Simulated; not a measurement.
# CsPbBr3 (model cell, started as cubic perovskite with Pb in the octahedra), mode at q = (-0.5, -0.5, -0.5) of 28.6i cm⁻¹, pattern of space group no. 167: energy from the parent against largest atomic shift, fitted and tested on a withheld row

System: CsPbBr3 (model cell, started as cubic perovskite with Pb in the octahedra), mode at q = (-0.5, -0.5, -0.5) of 28.6i cm⁻¹, pattern of space group no. 167, 2 Cs, 2 Pb and 6 Br in the cell. Cell as run: a = 8.489, b = 8.489, c = 8.489 Å, angles 90.0, 60.0, 60.0°, 10 atoms. From the study “CsPbBr3 (model cell, started as cubic perovskite with Pb in the octahedra): following an unstable mode”.

Method: DFT PBE, scalar-relativistic, plane waves, PAW; PAW set soft_1. Settings shared by all rows: cutoff 420 eV. Each path keeps the symmetry of its pattern, so a lower phase may lie along a pattern not tried. Spin-orbit coupling is left out, which can matter for the heavy elements here. The starting cell was built on a prototype and not taken from a measurement, so the phase need not exist.

Results; the value marked ? is withheld:

```csv
largest atomic shift (Å),energy from the parent (meV/atom)
0,0.000
0.04,-0.115
0.08,-0.455
0.14,-1.357
0.22,?
0.32,-5.933
0.45,-8.947
0.6,-8.033
```

**Question.** Fit the rows given and predict the energy from the parent at largest atomic shift = 0.22 Å.

**Law.** Measured from the parent, where it is zero, the energy is expanded in even powers of the amplitude, as for a mode whose two signs are alike. In symbols, E = c2 u² + c4 u⁴ + c6 u⁶, with energy from the parent in meV/atom.

**Fit.** Least squares on 6 rows gives c2 = -71.9, c4 = 135.766 and c6 = 5.47998.

```csv
largest atomic shift (Å),computed,fit,computed − fit
0.04,-0.115,-0.1147,-0.0003
0.08,-0.455,-0.4546,-0.0004
0.14,-1.357,-1.3570,0.0000
0.32,-5.933,-5.9331,0.0001
0.45,-8.947,-8.9470,0.0000
0.6,-8.033,-8.0331,0.0001
```

The quadratic term is negative, so the parent is unstable along this mode; the fit's minimum lies at u = 0.511 Å, 9.42 meV/atom down.

**Prediction.** At largest atomic shift = 0.22 Å the law predicts -3.1613 meV/atom. The computed value is -3.161 meV/atom, within one unit of its last digit of the prediction. The row lies between fitted rows, so this is an interpolation. The miss is of the size of the rounding of the printed values.

Wall times in the study that this comes from, which may hold more runs than are used here (PBE, CsPbBr3, cutoff 420 eV), all on 8 threads of Arm Neoverse V1, shared host:

| run | atoms | k-mesh | q-mesh | runs | wall time |
| --- | --- | --- | --- | --- | --- |
| SCF | 5 | 4×4×4 | – | 1 | 0.78 s |
| cell relaxation | 5 | 6×6×6 | – | 2 | 2.7 to 5.3 s each |
| DFPT phonons | 5 | 6×6×6 | – | 1 | 59 s |
| cell relaxation | 5 | 8×8×8 | – | 1 | 4.2 s |
| DFPT phonons | 5 | 8×8×8 | – | 1 | 1.9 min |
| DFPT phonons | 5 | 8×8×8 | 2×2×2 | 1 | 4 min |
| SCF | 10 | 6×6×6 | – | 16 | 4.3 to 9.7 s each |
| cell relaxation | 10 | 6×6×6 | – | 2 | 14 to 41 s each |
| DFPT phonons | 10 | 6×6×6 | – | 1 | 9.7 min |

[Logs are printed without paths, hosts, clocks, repeated set-up lines and the standing remarks that a program may print on its own settings, such as how far it seeks lower states.]

[Hosts, paths, dates, database ids (printed as entryN), source tags and the programs' standing remarks are cut or masked in the printed files.]
